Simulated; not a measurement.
# MgBiS3 (built on the sites of a database entry of BaBiO3): a soft mode frozen in, part 2 of 2

Wanted: the energy along a soft mode of MgBiS3 (built on the sites of a database entry of BaBiO3) and the structure at the end.

DFT RPBE, scalar-relativistic, plane waves, PAW.

So far, highest frequency on the path or at a solved wavevector (cm⁻¹): step 2 (response at finite wavevector) 341. Also lowest frequency on the path (cm⁻¹): step 2 -193.

The structure was built from a prototype and need not be the compound's stable phase.

## 6. Relaxation from the frozen mode

Starting from the lowest point found, all atoms and the cell are let go, so that strain and other modes of the same symmetry can join in.

File input.yaml:

```yaml
crystal:
  lattice:
    - [5.2242540258, 5.2242540258, 0.0]
    - [5.2242540258, 0.0, 5.2242540258]
    - [5.2242540258, 0.0, -5.2242540258]
  atoms:
    - { symbol: Mg, position: [0.4187895407, 0.3312104593, 0.8312104593] }
    - { symbol: Mg, position: [0.5812104593, 0.6687895407, 0.1687895407] }
    - { symbol: Bi, position: [0.0, 0.0, 0.0] }
    - { symbol: Bi, position: [0.0, 0.5, 0.5] }
    - { symbol: S, position: [0.5, 0.7360665815, 0.7639334185] }
    - { symbol: S, position: [0.5, 0.2639334185, 0.2360665815] }
    - { symbol: S, position: [0.0, 0.2639334185, 0.2360665815] }
    - { symbol: S, position: [0.0, 0.7360665815, 0.7639334185] }
    - { symbol: S, position: [0.027866837, 0.722133163, 0.222133163] }
    - { symbol: S, position: [-0.027866837, 0.277866837, 0.777866837] }
kpoints:
  mp_grid: { grid: [8, 8, 8] }
hamiltonian:
  xc: rpbe
scf:
  occupations: { method: methfessel_paxton, width: 0.2 }
output:
  forces: true
  stress: true
  eigenvalues: true
relax:
  adjacent_minimum: "off"
  f_tol: 0.002
  max_steps: 120
  cell: { stress_tol: 0.03 }
```

On the command line:

```sh
$ dft run input.yaml --threads 8 --pin off --max-ram 14336MiB --backend cpu --events-out ev --progress --plain --runs-dir out
```

Numbers of over 12 decimals in the logs are rounded to 6 here.

Log:

```text
[...]
Crystal: 10 atoms, lattice volume = 285.169 Å³
Basis set: ecut = 420 eV, 5601 PW (Γ), exchange–correlation on 100×100×100 points (8 copies of the dense FFT grid, shifted against one another)
Bands: 53, of which v1, the nominal top of the filled ones, is band 43 counted from 1 (42 counted from 0)
Symmetry: 8 space group operations
[...]
k-points: 95 of 512
[...]
SCF iter   1: F=—  HF=-34109.887797 eV  |F-HF|=—  |Δ(HF+E_count)|=         —  Δρ=2.81e-3  dr2=4.05e-2  ethr=1.77e-3  ⟨swp⟩=8.1  Hψ=20979  notcnv=0
[...]
SCF iter   7: F=-34109.882638 eV  HF=-34109.882638 eV  |F-HF|=1.59e-8  |Δ(HF+E_count)|=   7.83e-9  S|Δr|=    0.00e0  Δρ=1.73e-6  dr2=2.18e-8  ethr=1.16e-10  ⟨swp⟩=12.3  Hψ=24604  notcnv=0
SCF 1 converged in 7 iterations: F = -34109.882638 eV  dr2 = 2.18e-8
[...]
relax step   1: F+E_penalty+E_count = -34109.88263812 eV  Δ(F+E_penalty+E_count) = +0.000e0 eV  max|allowed force component| = 1.139e0 eV/Å  Δτ_max = 0.0000 Å  P = +0.537 GPa  Ω = 285.169 Å³  (7 SCF iters, dr2 threshold 1.00e-7 eV, accepted)
Crystal: 10 atoms, lattice volume = 292.249 Å³
Basis set: ecut = 420 eV, 5753 PW (Γ), exchange–correlation on 100×100×100 points (8 copies of the dense FFT grid, shifted against one another)
[...]
iter 1 solved again at ethr=2.15e-4 eV; its pass at ethr=3.10e-3 eV (dr2=1.85e-1 eV) is discarded
[...]
SCF iter   7: F=-34110.765198 eV  HF=-34110.765198 eV  |F-HF|=7.00e-9  |Δ(HF+E_count)|=   2.16e-7  S|Δr|=    0.00e0  Δρ=4.75e-6  dr2=9.15e-8  ethr=1.16e-9  ⟨swp⟩=10.1  Hψ=23845  notcnv=0
SCF 2 converged in 7 iterations: F = -34110.765198 eV  dr2 = 9.15e-8
relax step   2: F+E_penalty+E_count = -34110.76519760 eV  Δ(F+E_penalty+E_count) = -8.826e-1 eV  max|allowed force component| = 1.204e0 eV/Å  Δτ_max = 0.1947 Å  P = +0.033 GPa  Ω = 292.249 Å³  energy of the carried Pulay correction = -6.822e-4 eV  (7 SCF iters, dr2 threshold 1.00e-6 eV, accepted)
Crystal: 10 atoms, lattice volume = 296.651 Å³
Basis set: ecut = 420 eV, 5829 PW (Γ), exchange–correlation on 100×100×100 points (8 copies of the dense FFT grid, shifted against one another)
[...]
SCF iter   7: F=-34111.745791 eV  HF=-34111.745791 eV  |F-HF|=3.38e-8  |Δ(HF+E_count)|=   1.04e-6  S|Δr|=    0.00e0  Δρ=6.51e-6  dr2=1.99e-7  ethr=1.16e-9  ⟨swp⟩=10.0  Hψ=24882  notcnv=0
SCF 3 converged in 7 iterations: F = -34111.745791 eV  dr2 = 1.99e-7
relax step   3: F+E_penalty+E_count = -34111.74579087 eV  Δ(F+E_penalty+E_count) = -9.806e-1 eV  max|allowed force component| = 1.034e0 eV/Å  Δτ_max = 0.1947 Å  P = +0.069 GPa  Ω = 296.651 Å³  energy of the carried Pulay correction = -1.098e-3 eV  (7 SCF iters, dr2 threshold 1.00e-6 eV, accepted)
[... from here on, the SCF cycles and remarks between the steps are left out ...]
relax step   4: F+E_penalty+E_count = -34112.85272352 eV  Δ(F+E_penalty+E_count) = -1.107e0 eV  max|allowed force component| = 9.324e-1 eV/Å  Δτ_max = 0.1946 Å  P = +0.269 GPa  Ω = 299.773 Å³  energy of the carried Pulay correction = -1.389e-3 eV  (7 SCF iters, dr2 threshold 1.00e-6 eV, accepted)
relax step   5: F+E_penalty+E_count = -34113.98746686 eV  Δ(F+E_penalty+E_count) = -1.135e0 eV  max|allowed force component| = 6.030e-1 eV/Å  Δτ_max = 0.1949 Å  P = +0.704 GPa  Ω = 302.212 Å³  energy of the carried Pulay correction = -1.614e-3 eV  (7 SCF iters, dr2 threshold 1.00e-6 eV, accepted)
relax step   6: F+E_penalty+E_count = -34114.63278844 eV  Δ(F+E_penalty+E_count) = -6.453e-1 eV  max|allowed force component| = 3.418e-1 eV/Å  Δτ_max = 0.1965 Å  P = +0.503 GPa  Ω = 305.269 Å³  energy of the carried Pulay correction = -1.894e-3 eV  (7 SCF iters, dr2 threshold 1.00e-6 eV, accepted)
relax step   7: F+E_penalty+E_count = -34114.80431559 eV  Δ(F+E_penalty+E_count) = -1.715e-1 eV  max|allowed force component| = 4.630e-2 eV/Å  Δτ_max = 0.1947 Å  P = +0.075 GPa  Ω = 307.789 Å³  energy of the carried Pulay correction = -2.123e-3 eV  (7 SCF iters, dr2 threshold 1.00e-6 eV, accepted)
relax step   8: F+E_penalty+E_count = -34114.81065523 eV  Δ(F+E_penalty+E_count) = -6.340e-3 eV  max|allowed force component| = 2.334e-2 eV/Å  Δτ_max = 0.0359 Å  P = -0.066 GPa  Ω = 307.798 Å³  energy of the carried Pulay correction = -2.123e-3 eV  (6 SCF iters, dr2 threshold 4.27e-7 eV, accepted)
relax step   9: F+E_penalty+E_count = -34114.81405339 eV  Δ(F+E_penalty+E_count) = -3.398e-3 eV  max|allowed force component| = 8.699e-3 eV/Å  Δτ_max = 0.0161 Å  P = -0.008 GPa  Ω = 306.622 Å³  energy of the carried Pulay correction = -2.017e-3 eV  (6 SCF iters, dr2 threshold 1.21e-7 eV, accepted)
relax step  10: F+E_penalty+E_count = -34114.81464808 eV  Δ(F+E_penalty+E_count) = -5.947e-4 eV  max|allowed force component| = 3.409e-3 eV/Å  Δτ_max = 0.0063 Å  P = +0.003 GPa  Ω = 305.983 Å³  energy of the carried Pulay correction = -1.959e-3 eV  (6 SCF iters, dr2 threshold 2.80e-8 eV, accepted)
relax step  11: F+E_penalty+E_count = -34114.81465035 eV  Δ(F+E_penalty+E_count) = -2.267e-6 eV  max|allowed force component| = 1.088e-3 eV/Å  Δτ_max = 0.0014 Å  P = -0.005 GPa  Ω = 306.098 Å³  energy of the carried Pulay correction = -1.969e-3 eV  (6 SCF iters, dr2 threshold 7.26e-10 eV, accepted)
Basis set: ecut = 420 eV, 5959 PW (Γ), exchange–correlation on 100×108×108 points (8 copies of the dense FFT grid, shifted against one another)
[...]
SCF iter  10: F=-34114.816492 eV  HF=-34114.816492 eV  |F-HF|=1.46e-11  |Δ(HF+E_count)|=  2.18e-11  S|Δr|=    0.00e0  Δρ=1.21e-8  dr2=6.30e-13  ethr=1.00e-12  ⟨swp⟩=4.0  Hψ=17781  notcnv=0
SCF 12 converged in 10 iterations: F = -34114.816492 eV  dr2 = 6.30e-13
relax step  12: F+E_penalty+E_count = -34114.81649153 eV  Δ(F+E_penalty+E_count) = -1.841e-3 eV  max|allowed force component| = 1.139e-3 eV/Å  Δτ_max = 0.0000 Å  P = -0.006 GPa  Ω = 306.098 Å³  stress off target by 8.88e-3 GPa  SCF on the basis re-selected at this cell (its energy is not comparable with the rows above)  (10 SCF iters)
basis re-selected at this cell: Δ(F+E_penalty+E_count) = -1.841e-3 eV, ΔP = -0.002 GPa vs the last step (what re-selecting the basis moved, of the pressure what is left beyond the Pulay correction that the steps carried, after the strain that the cell walked since its last selection, with what the two solves' SCF thresholds leave and, on support functions, any second-order correction that the steps lacked; it is no measure of the basis error at this ecutwfc). The dense FFT grid was sized anew with the basis: this SCF ran on 50×54×54 points, the steps before it on 50×50×50, so part of this shift can come from that change (see relax.cell in the input reference). [rest of the remark cut]
SCF converged after 10 iterations
[...]
Free energy (F): -34114.816492 eV
[...]
Internal energy: -34114.793782 eV  (E = F + TS)
E sigma→0 (E₀):  -34114.810814 eV
Entropy (-TS):   -0.022709 eV (-2.271 meV/atom)
Fermi energy:    3.293397 eV
[...]
--- Forces (eV/Å), atoms counted from 1 ---
  atom   1  Mg     0.00108882    -0.00108882     0.00000000
  atom   2  Mg    -0.00108882     0.00108882    -0.00000000
  atom   3  Bi    -0.00000000     0.00000000     0.00000000
  atom   4  Bi     0.00000000    -0.00000000     0.00000000
  atom   5  S      0.00000000    -0.00000000     0.00113895
  atom   6  S     -0.00000000     0.00000000    -0.00113895
  atom   7  S     -0.00000000     0.00000000    -0.00113895
  atom   8  S      0.00000000    -0.00000000     0.00113895
  atom   9  S     -0.00061385     0.00061385    -0.00000000
  atom  10  S      0.00061385    -0.00061385     0.00000000
  max |Σ_I F_I| component: 1.08e-19 eV/Å
--- Stress (GPa, compression-positive) ---
       -0.004754       0.000734      -0.000000
        0.000734      -0.004754       0.000000
       -0.000000       0.000000      -0.008883
  P = ⅓ Tr σ = -0.0061 GPa (-0.061 kbar)
--- Band table (eV; the first three rows and the last of 95) ---
  k-point 0: bands = [... 39 lower, 2.7845, 2.9325, 3.1670, 3.2241, 3.6552, 4.7983, 5.1576, 5.5168, ... 6 higher]
  k-point 1: bands = [... 39 lower, 2.8556, 2.9129, 3.1649, 3.2268, 3.4673, 5.1079, 5.3204, 5.6259, ... 6 higher]
  k-point 2: bands = [... 39 lower, 2.8423, 2.8945, 3.1294, 3.1947, 3.2714, 5.6894, 5.7144, 5.9223, ... 6 higher]
  k-point 94: bands = [... 39 lower, 2.3772, 2.8300, 2.8300, 3.4017, 3.4017, 5.9914, 5.9914, 7.0658, ... 6 higher]
--- Relaxed structure (11 steps of the walk, 11 accepted, 1 SCFs on fresh bases) ---
  F+E_penalty+E_count = -34114.81649153 eV   max|allowed force component| = 1.139e-3 eV/Å   (the final SCF, on the basis selected at the relaxed cell)
  cell:  # Å, volume = 306.0976 Å³
    - [5.110393, 5.110393, 0.0]
    - [5.318834, -0.208441, 5.418317]
    - [5.318834, -0.208441, -5.418317]
  atoms:
    - { symbol: Mg, position: [0.272019, 0.477981, 0.977981] }
    - { symbol: Mg, position: [0.727981, 0.522019, 0.022019] }
    - { symbol: Bi, position: [-2.324363300840491e-19, -5.499609595738633e-19, -5.458103108223625e-19] }
    - { symbol: Bi, position: [0.0, 0.500000, 0.500000] }
    - { symbol: S, position: [0.5, 0.668035, 0.831965] }
    - { symbol: S, position: [0.5, 0.331965, 0.168035] }
    - { symbol: S, position: [0.0, 0.331965, 0.168035] }
    - { symbol: S, position: [-6.938893903907228e-18, 0.668035, 0.831965] }
    - { symbol: S, position: [-0.060060, 0.810060, 0.310060] }
    - { symbol: S, position: [0.060060, 0.189940, 0.689940] }
```

The job ended after 1.7 min (8 threads of Intel Xeon Platinum 8488C (Sapphire Rapids), shared host; peak memory 1.8 GiB; 13 min of CPU time).

The steps of the relaxation:

```csv
step,energy less that of the first step (eV),largest force component (eV/Å),pressure (GPa),volume (Å³)
1,0.0000,1.1388,0.54,285.17
2,-0.8826,1.2041,0.03,292.25
3,-1.8632,1.0335,0.07,296.65
4,-2.9701,0.9324,0.27,299.77
5,-4.1048,0.6030,0.70,302.21
6,-4.7501,0.3418,0.50,305.27
7,-4.9217,0.0463,0.07,307.79
8,-4.9280,0.0233,-0.07,307.80
9,-4.9314,0.0087,-0.01,306.62
10,-4.9320,0.0034,0.00,305.98
11,-4.9320,0.0011,0.00,306.10
12*,-4.9339,0.0011,-0.01,306.10
```

Relaxation steps marked * repeat the geometry before them on a plane-wave basis chosen anew for their cell, so energy and pressure can jump there.

Forces are held to the 8 operations that the run works with; a distortion that breaks them can't arise in this run.

```csv
"conventional cell, symmetrised",before,after,change
a (Å),7.388,7.227,-2.2 %
b (Å),10.449,10.837,+3.7 %
c (Å),7.388,7.817,+5.8 %
volume (Å³/atom),28.52,30.61,+7.3 %
```

The atoms that moved most (Å, as changes of fractional coordinates times the final cell):

```csv
atom,dx,dy,dz,length
Mg2,-0.811,0.811,0.000,1.147
Mg1,0.811,-0.811,0.000,1.147
S6,0.000,0.000,0.737,0.737
S7,0.000,0.000,0.737,0.737
S5,0.000,0.000,-0.737,0.737
S8,0.000,0.000,-0.737,0.737
S10,-0.486,0.486,0.000,0.687
S9,0.486,-0.486,0.000,0.687
```

Final coordinates:

```
Mg Bi S
1.0
     5.11039    5.11039    0.00000
     5.31883   -0.20844    5.41832
     5.31883   -0.20844   -5.41832
Mg Bi S
2 2 6
Direct
  0.27202 0.47798 0.97798
  0.72798 0.52202 0.02202
  0.00000 0.00000 0.00000
  0.00000 0.50000 0.50000
  0.50000 0.66803 0.83197
  0.50000 0.33197 0.16803
  0.00000 0.33197 0.16803
  0.00000 0.66803 0.83197
  0.93994 0.81006 0.31006
  0.06006 0.18994 0.68994
```

This step gave:

```yaml
pressure: -0.006130 GPa
volume_per_atom: 30.61 Å³
```

The distorted start has space group Imma; the relaxation ends in Imma.

## 7. The phases reached

The phases reached along the modes that were followed are set side by side.

Energies are those of the first relaxation, on the mesh of the frozen mode; space group, volume and gap are those of the last relaxation. Phases, by row:

```csv
mode frozen in,space group,energy from parent (meV/atom),volume (Å³/atom),gap on mesh (eV),lowest zone-centre optical mode (cm⁻¹),largest shift (Å)
parent,Pm-3m,0,28.52,0,–,–
"q = (0, 0, 0), 193i cm⁻¹",P4mm,-565.3,34.42,0,32.6,2.031
"q = (0, 0, 0), 193i cm⁻¹",R3m,-494.2,38.85,0,-35.6,2.38
"q = (0, 0, 0), 193i cm⁻¹",Amm2,-704.4,35.55,0,-19.7,2.242
"q = (-0.5, -0.5, -0.5), 192i cm⁻¹",I4/mmm,-400.7,32.24,0,–,1.339
"q = (-0.5, -0.5, -0.5), 192i cm⁻¹",R-3m,-454.8,33.69,0,–,1.899
"q = (-0.5, -0.5, -0.5), 192i cm⁻¹",Imma,-635.1,30.61,0,–,1.782
```

## 8. What came out

- unstable mode of the parent: q = (-0.5, -0.5, -0.5), 192i cm⁻¹
- depth at the lowest point sampled: 142 meV/atom
- largest atomic shift at that point: 0.6 Å
- space group reached (within 0.01 Å): Imma
- energy gained over the parent (first relaxation, on the mesh of the frozen mode): 635 meV/atom
- volume per atom, phase reached: 30.6 Å³

What this shows: Along this mode the structure falls into Imma, 635 meV/atom below the parent. At the parent's cell the well is 142.1 meV/atom deep on the steps tried, with its lowest point at a shift of 0.6 Å. That is the last step tried, so the steps alone don't bracket the bottom of the well. Relaxing atoms and cell changes the gain by +492.99 meV/atom against the lowest step (energies at zero smearing). Most of the total comes from this relaxation. The modes of the phase reached were not computed on this path. Of the 6 patterns followed to their end from this parent, this one ends 69.3 meV/atom above the lowest, Amm2. Each path keeps the symmetry of its pattern, so a lower phase may lie along a pattern not tried. With no gap, or one that is small against the smearing, the frequencies hang on the k mesh and the smearing, most of all near Kohn anomalies. The phonon runs are without spin polarisation, although the cell has an odd electron count. Spin-orbit coupling is left out, which can matter for the heavy elements here. The starting cell was built on a prototype and not taken from a measurement, so the phase need not exist.

[Logs are printed without paths, hosts, clocks, repeated set-up lines and the standing remarks that a program may print on its own settings, such as how far it seeks lower states.]

[Hosts, paths, dates, database ids (printed as entryN), source tags and the programs' standing remarks are cut or masked in the printed files.]
